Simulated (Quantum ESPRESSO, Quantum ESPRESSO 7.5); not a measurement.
# AlAs, zinc blende or diamond type, strained in the (001) plane: a series in biaxial strain in the plane

Aim: how the results for AlAs, zinc blende or diamond type, strained in the (001) plane change with biaxial strain in the plane.

Main program and level: Quantum ESPRESSO 7.5; plane-wave DFT, PBE, GBRV ultrasoft pseudopotentials.

## 1. Set-up

It takes space group F-43m (No. 216, cubic). The conventional cell has a = 5.730 Å, b = 5.730 Å, c = 5.730 Å, α = 90.00°, β = 90.00°, γ = 90.00°. Nearest to Al lie 4 As at 2.48 Å. As has 4 Al at 2.48 Å nearest. Farther neighbours are not listed.

Set-up: The cubic cell is relaxed first; each member is held at its strain in the plane while the axis along [001] relaxes. pwcond (ikind = 0) gives the complex bands along [001] at three points across. Fixed occupations.

Members -2, -1, 0, 1 and 2 took the same steps and show in the table alone.

## 2. Relaxing cell and ions of the reference

The bulk crystal is relaxed in cell and atoms; the members are built on its lattice constants.

File ref.vc.in:

```
&control
  prefix = 'ref.vc'
  outdir = './out'
  pseudo_dir = './pseudo'
  nstep = 40
  forc_conv_thr = 0.001
  calculation = 'vc-relax'
/
&system
  ibrav = 0
  nat = 4
  ntyp = 2
  ecutwfc = 50
  ecutrho = 250
  occupations = 'fixed'
/
&electrons
  conv_thr = 1e-10
  mixing_beta = 0.6
  electron_maxstep = 120
/
&ions
/
&cell
  press_conv_thr = 0.2
/
ATOMIC_SPECIES
  Al  26.9815  al_pbe_v1.uspp.F.UPF
  As  74.9216  as_pbe_v1.uspp.F.UPF
CELL_PARAMETERS angstrom
  4.05172185619892 0.00000000000000 0.00000000000000
  0.00000000000000 4.05172185619892 0.00000000000000
  0.00000000000000 0.00000000000000 5.73000000000000
ATOMIC_POSITIONS crystal
  Al  0.000000000000 0.000000000000 0.000000000000
  As  0.500000000000 0.000000000000 0.250000000000
  Al  0.500000000000 0.500000000000 0.500000000000
  As  0.000000000000 0.500000000000 0.750000000000
K_POINTS automatic
  6 6 6 0 0 0
```

Launch:

```sh
> OMP_NUM_THREADS=1 mpirun -n 4 pw.x -nk 4 -in ref.vc.in > ref.vc.out
```

What it wrote:

```text
Program PWSCF v.7.5 starts
[citation notice left out]

     Parallel version (MPI & OpenMP), running on       4 processor cores
     Number of MPI processes:                 4
     Threads/MPI process:                     1

     MPI processes distributed on     1 nodes
[...]
Current dimensions of program PWSCF are:
     Max number of different atomic species (ntypx) = 10
     Max number of k-points (npk) =  40000
     Max angular momentum in pseudopotentials (lmaxx) =  4
     Found identity + ( -0.5000 -0.5000 -0.5000) symmetry
     This is a supercell, fractional translations are disabled
     Message from routine setup:
     using ibrav=0 with symmetry is DISCOURAGED, use correct ibrav instead

     K-points division:     npool     =       4
     Subspace diagonalization in iterative solution of the eigenvalue problem:
     a serial algorithm will be used

     G-vector sticks info
     --------------------
     sticks:   dense  smooth     PW     G-vecs:    dense   smooth      PW
     Sum        1177     941    277                42399    30245    4895

     Using Slab Decomposition

     bravais-lattice index     =            0
     lattice parameter (alat)  =       7.6566  a.u.
     unit-cell volume          =     634.7906 (a.u.)^3
     number of atoms/cell      =            4
     number of atomic types    =            2
     number of electrons       =        16.00
     number of Kohn-Sham states=            8
     kinetic-energy cutoff     =      50.0000  Ry
     charge density cutoff     =     250.0000  Ry
     scf convergence threshold =      1.0E-10
     mixing beta               =       0.6000
     number of iterations used =            8  plain     mixing
     energy convergence thresh.=      1.0E-04
     force convergence thresh. =      1.0E-03
     press convergence thresh. =      2.0E-01
     Exchange-correlation= SLA  PW   PBE  PBE
                           (   1   4   3   4   0   0   0)
     nstep                     =           40

     celldm(1)=   7.656645  celldm(2)=   0.000000  celldm(3)=   0.000000
     celldm(4)=   0.000000  celldm(5)=   0.000000  celldm(6)=   0.000000

     crystal axes: (cart. coord. in units of alat)
               a(1) = (   1.000000   0.000000   0.000000 )
               a(2) = (   0.000000   1.000000   0.000000 )
               a(3) = (   0.000000   0.000000   1.414214 )

     reciprocal axes: (cart. coord. in units 2 pi/alat)
               b(1) = (  1.000000  0.000000  0.000000 )
               b(2) = (  0.000000  1.000000  0.000000 )
               b(3) = (  0.000000  0.000000  0.707107 )

     PseudoPot. # 1 for Al read from file:
     ./pseudo/al_pbe_v1.uspp.F.UPF
     Pseudo is Ultrasoft + core correction, Zval =  3.0
     Generated by new atomic code, or converted to UPF format
     Using radial grid of  893 points,  3 beta functions with:
                l(1) =   0
                l(2) =   1
                l(3) =   2
     Q(r) pseudized with  8 coefficients,  rinner =    0.900   0.900   0.900
                                                       0.900   0.900

     PseudoPot. # 2 for As read from file:
     ./pseudo/as_pbe_v1.uspp.F.UPF
     Pseudo is Ultrasoft + core correction, Zval =  5.0
     Generated by new atomic code, or converted to UPF format
     Using radial grid of  875 points,  6 beta functions with:
                l(1) =   0
                l(2) =   0
                l(3) =   1
                l(4) =   1
                l(5) =   2
                l(6) =   2
     Q(r) pseudized with  8 coefficients,  rinner =    1.300   1.300   1.300
                                                       1.300   1.300

     atomic species   valence    mass     pseudopotential
     Al                3.00    26.98150     Al( 1.00)
     As                5.00    74.92160     As( 1.00)

      8 Sym. Ops. (no inversion) found

   Cartesian axes

     site n.     atom                  positions (alat units)
         1        Al     tau(   1) = (   0.0000000   0.0000000   0.0000000  )
         2        As     tau(   2) = (   0.5000000   0.0000000   0.3535534  )
         3        Al     tau(   3) = (   0.5000000   0.5000000   0.7071068  )
         4        As     tau(   4) = (   0.0000000   0.5000000   1.0606602  )

     number of k points=    40
                       cart. coord. in units 2pi/alat
        k(    1) = (   0.0000000   0.0000000   0.0000000), wk =   0.0092593
        k(    2) = (   0.0000000   0.0000000   0.1178511), wk =   0.0185185
        k(    3) = (   0.0000000   0.0000000   0.2357023), wk =   0.0185185
        k(    4) = (   0.0000000   0.0000000  -0.3535534), wk =   0.0092593
        k(    5) = (   0.0000000   0.1666667   0.0000000), wk =   0.0370370
        k(    6) = (   0.0000000   0.1666667   0.1178511), wk =   0.0740741
        k(    7) = (   0.0000000   0.1666667   0.2357023), wk =   0.0740741
        k(    8) = (   0.0000000   0.1666667  -0.3535534), wk =   0.0370370
        k(    9) = (   0.0000000   0.3333333   0.0000000), wk =   0.0370370
        k(   10) = (   0.0000000   0.3333333   0.1178511), wk =   0.0740741
[...]
k(   40) = (  -0.5000000  -0.5000000  -0.3535534), wk =   0.0092593

     Dense  grid:    42399 G-vectors     FFT dimensions: (  40,  40,  60)

     Smooth grid:    30245 G-vectors     FFT dimensions: (  36,  36,  50)

     Estimated max dynamical RAM per process >      71.46 MB

     Estimated total dynamical RAM >     254.80 MB

     Initial potential from superposition of free atoms

     starting charge      15.9946, renormalised to      16.0000
     Starting wfcs are   16 randomized atomic wfcs

     total cpu time spent up to now is        1.0 secs

     per-process dynamical memory:    38.2 Mb

     Self-consistent Calculation

     iteration #  1     ecut=    50.00 Ry     beta= 0.60
     Davidson diagonalization with overlap
     ethr =  1.00E-02,  avg # of iterations =  2.0

     Threshold (ethr) on eigenvalues was too large:
     Diagonalizing with lowered threshold

     Davidson diagonalization with overlap
     ethr =  7.87E-04,  avg # of iterations =  1.1

     total cpu time spent up to now is        2.0 secs

     total energy              =     -94.08174830 Ry
     estimated scf accuracy    <       0.12784436 Ry

     iteration #  2     ecut=    50.00 Ry     beta= 0.60
[...]
total energy              =     -94.10183586 Ry
     estimated scf accuracy    <       0.00982879 Ry

     iteration #  3     ecut=    50.00 Ry     beta= 0.60
[...]
Self-consistent Calculation

     iteration #  1     ecut=    50.00 Ry     beta= 0.60
     Davidson diagonalization with overlap
     ethr =  1.00E-06,  avg # of iterations =  2.0

     Threshold (ethr) on eigenvalues was too large:
     Diagonalizing with lowered threshold

     Davidson diagonalization with overlap
     ethr =  3.86E-10,  avg # of iterations =  5.0

     total cpu time spent up to now is       19.0 secs

     total energy              =     -94.10236450 Ry
     estimated scf accuracy    <       0.00000003 Ry

[...]
iteration #  6     ecut=    50.00 Ry     beta= 0.60
[...]
End of self-consistent calculation

[...]
highest occupied level (ev):     4.5299

!    total energy              =     -94.10236451 Ry
     estimated scf accuracy    <          5.8E-13 Ry

     The total energy is the sum of the following terms:
     one-electron contribution =       7.47019572 Ry
     hartree contribution      =       3.36412349 Ry
     xc contribution           =     -71.71605601 Ry
     ewald contribution        =     -33.22062772 Ry

     convergence has been achieved in   6 iterations

     Forces acting on atoms (cartesian axes, Ry/au):

     atom    1 type  1   force =     0.00000000    0.00000000    0.00000000
     atom    2 type  2   force =     0.00000000    0.00000000   -0.00000023
     atom    3 type  1   force =     0.00000000    0.00000000    0.00000000
     atom    4 type  2   force =     0.00000000    0.00000000    0.00000023

     Total force =     0.000000     Total SCF correction =     0.000001
     SCF correction compared to forces is large: reduce conv_thr to get better values

     Computing stress (Cartesian axis) and pressure

          total   stress  (Ry/bohr**3)                   (kbar)     P=        0.42
   0.00000490  -0.00000000   0.00000000            0.72       -0.00        0.00
  -0.00000000   0.00000490   0.00000000           -0.00        0.72        0.00
   0.00000000   0.00000000  -0.00000127            0.00        0.00       -0.19

     Energy error            =      2.8E-06 Ry
     Gradient error          =      2.3E-07 Ry/Bohr
     Cell gradient error     =      7.2E-01 kbar

     number of scf cycles    =   3
     number of bfgs steps    =   2

     enthalpy           old  =     -94.1023616935 Ry
     enthalpy           new  =     -94.1023645087 Ry

     CASE: enthalpy          _new < enthalpy          _old

     new trust radius        =       0.0022784731 bohr
     new conv_thr            =            1.0E-12 Ry

     new unit-cell volume =    636.23838 a.u.^3 (    94.28080 Ang^3 )
     density =      3.58958 g/cm^3

CELL_PARAMETERS (angstrom)
   4.056108199   0.000000000   0.000000000
   0.000000000   4.056108199   0.000000000
   0.000000000   0.000000000   5.730654155

ATOMIC_POSITIONS (crystal)
Al               0.0000000000        0.0000000000        0.0000000000
As               0.5000000000       -0.0000000000        0.2500000534
Al               0.5000000000        0.5000000000        0.5000000000
As               0.0000000000        0.5000000000        0.7499999466

[...]
NEW-OLD atomic charge density approx. for the potential
     New effective cutoffs (rho, wfc):  249.37   49.98

     total cpu time spent up to now is       23.3 secs

     per-process dynamical memory:    83.0 Mb

[...]
!    total energy              =     -94.10236607 Ry
[...]
Total force =     0.000000     Total SCF correction =     0.000000
[...]
number of bfgs steps    =   3
[...]
new trust radius        =       0.0005375763 bohr
[...]
!    total energy              =     -94.10236635 Ry
[...]
Total force =     0.000000     Total SCF correction =     0.000000
[...]
number of bfgs steps    =   4
[...]
new trust radius        =       0.0005914133 bohr
[...]
!    total energy              =     -94.10236659 Ry
[...]
Total force =     0.000000     Total SCF correction =     0.000000
[...]
number of bfgs steps    =   5
[...]
new trust radius        =       0.0008872166 bohr
[...]
!    total energy              =     -94.10236689 Ry
[...]
Total force =     0.000000     Total SCF correction =     0.000000
[...]
number of bfgs steps    =   6
[...]
new trust radius        =       0.0013310173 bohr
[...]
!    total energy              =     -94.10236716 Ry
[...]
Total force =     0.000000     Total SCF correction =     0.000000
[...]
Self-consistent Calculation

     iteration #  1     ecut=    50.00 Ry     beta= 0.60
     Davidson diagonalization with overlap
     ethr =  1.00E-06,  avg # of iterations =  9.0

     total cpu time spent up to now is       47.5 secs

     total energy              =     -94.08239344 Ry
     estimated scf accuracy    <       0.12992200 Ry

[...]
iteration # 22     ecut=    50.00 Ry     beta= 0.60
[...]
End of self-consistent calculation

          k = 0.0000 0.0000 0.0000 (  3785 PWs)   bands (ev):

    -7.1540  -5.2966  -0.7897   2.4101   2.4101   4.5191   4.5191   4.5279

          k = 0.0000 0.0000 0.1179 (  3801 PWs)   bands (ev):

    -7.0666  -5.4904  -0.4841   2.5045   2.5045   3.7260   4.2813   4.2813

          k = 0.0000 0.0000 0.2358 (  3824 PWs)   bands (ev):

    -6.8116  -5.9332   0.2927   2.5038   2.7815   2.7815   3.7613   3.7613

          k = 0.0000 0.0000-0.3537 (  3848 PWs)   bands (ev):

    -6.4145  -6.4145   1.3292   1.3292   3.2185   3.2185   3.2185   3.2185

          k = 0.0000 0.1664 0.0000 (  3787 PWs)   bands (ev):

    -6.9818  -5.2949  -0.6690   1.6432   2.5730   3.0242   4.0358   4.4552

          k = 0.0000 0.1664 0.1179 (  3801 PWs)   bands (ev):

    -6.8987  -5.4590  -0.4690   1.8311   2.4375   2.6622   4.2613   4.2699

[...]
highest occupied level (ev):     4.5279

!    total energy              =     -94.10236821 Ry
     estimated scf accuracy    <          8.6E-13 Ry

     The total energy is the sum of the following terms:
     one-electron contribution =       7.45872631 Ry
     hartree contribution      =       3.36597617 Ry
     xc contribution           =     -71.71442448 Ry
     ewald contribution        =     -33.21264622 Ry

     convergence has been achieved in  22 iterations

     Forces acting on atoms (cartesian axes, Ry/au):

     atom    1 type  1   force =     0.00000000    0.00000000    0.00000000
     atom    2 type  2   force =     0.00000000    0.00000000    0.00000000
     atom    3 type  1   force =     0.00000000    0.00000000    0.00000000
     atom    4 type  2   force =     0.00000000    0.00000000   -0.00000000

     Total force =     0.000000     Total SCF correction =     0.000000
     SCF correction compared to forces is large: reduce conv_thr to get better values

     Computing stress (Cartesian axis) and pressure

          total   stress  (Ry/bohr**3)                   (kbar)     P=       -0.07
  -0.00000019  -0.00000000   0.00000000           -0.03       -0.00        0.00
  -0.00000000  -0.00000019   0.00000000           -0.00       -0.03        0.00
   0.00000000   0.00000000  -0.00000104            0.00        0.00       -0.15

[...]
=------------------------------------------------------------------------------=
   JOB DONE.
=------------------------------------------------------------------------------=
```

The job ended after 62 s (4 MPI ranks of Arm Neoverse V1, shared host; peak memory 0.42 GiB).

Relaxation path:

| step | energy less that of the first step (eV) | largest force (eV/Å) | volume (Å³) |
| --- | --- | --- | --- |
| 1 | 0.0000 | 0.0000 | 94.07 |
| 2 | -0.0001 | 0.0000 | 94.13 |
| 3 | -0.0001 | 0.0000 | 94.20 |
| 4 | -0.0001 | 0.0000 | 94.28 |
| 5 | -0.0001 | 0.0000 | 94.29 |
| 6 | -0.0001 | 0.0000 | 94.28 |
| 7 | -0.0001 | 0.0000 | 94.28 |
| 8 | -0.0001 | 0.0000 | 94.27 |
| 9 | -0.0001 | 0.0000 | 94.27 |

| cell as run | before | after | change |
| --- | --- | --- | --- |
| a (Å) | 4.052 | 4.057 | +0.1 % |
| b (Å) | 4.052 | 4.057 | +0.1 % |
| c (Å) | 5.730 | 5.727 | -0.1 % |
| volume (Å³/atom) | 23.52 | 23.57 | +0.2 % |

The relaxed structure:

```xyz
4
Lattice="4.0572 0.0000 0.0000 0.0000 4.0572 0.0000 0.0000 0.0000 5.7269" Properties=species:S:1:pos:R:3 pbc="T T T"
Al    0.0000    0.0000    0.0000
As    2.0286    0.0000    1.4317
Al    2.0286    2.0286    2.8634
As    0.0000    2.0286    4.2951
```

 The last row is no step: it is a fresh SCF in the final cell with a new plane-wave basis, -0 meV from the row before.

Numbers from this step:

* free energy: -1280.3279 eV
* valence top, on the run's zero: 4.528 eV

(Continued in part 2 of 6.)

[Logs are printed without paths, hosts, clocks, repeated set-up lines and the standing remarks that a program may print on its own settings, such as how far it seeks lower states.]

[Hosts, paths, dates, database ids (printed as entryN), source tags and the programs' standing remarks are cut or masked in the printed files.]

[Maps of the electrostatic potential energy from the unnamed code leave out the sawtooth potential of an applied field or a dipole correction, so their vacuum need not be flat; planar profiles and work functions include it.]
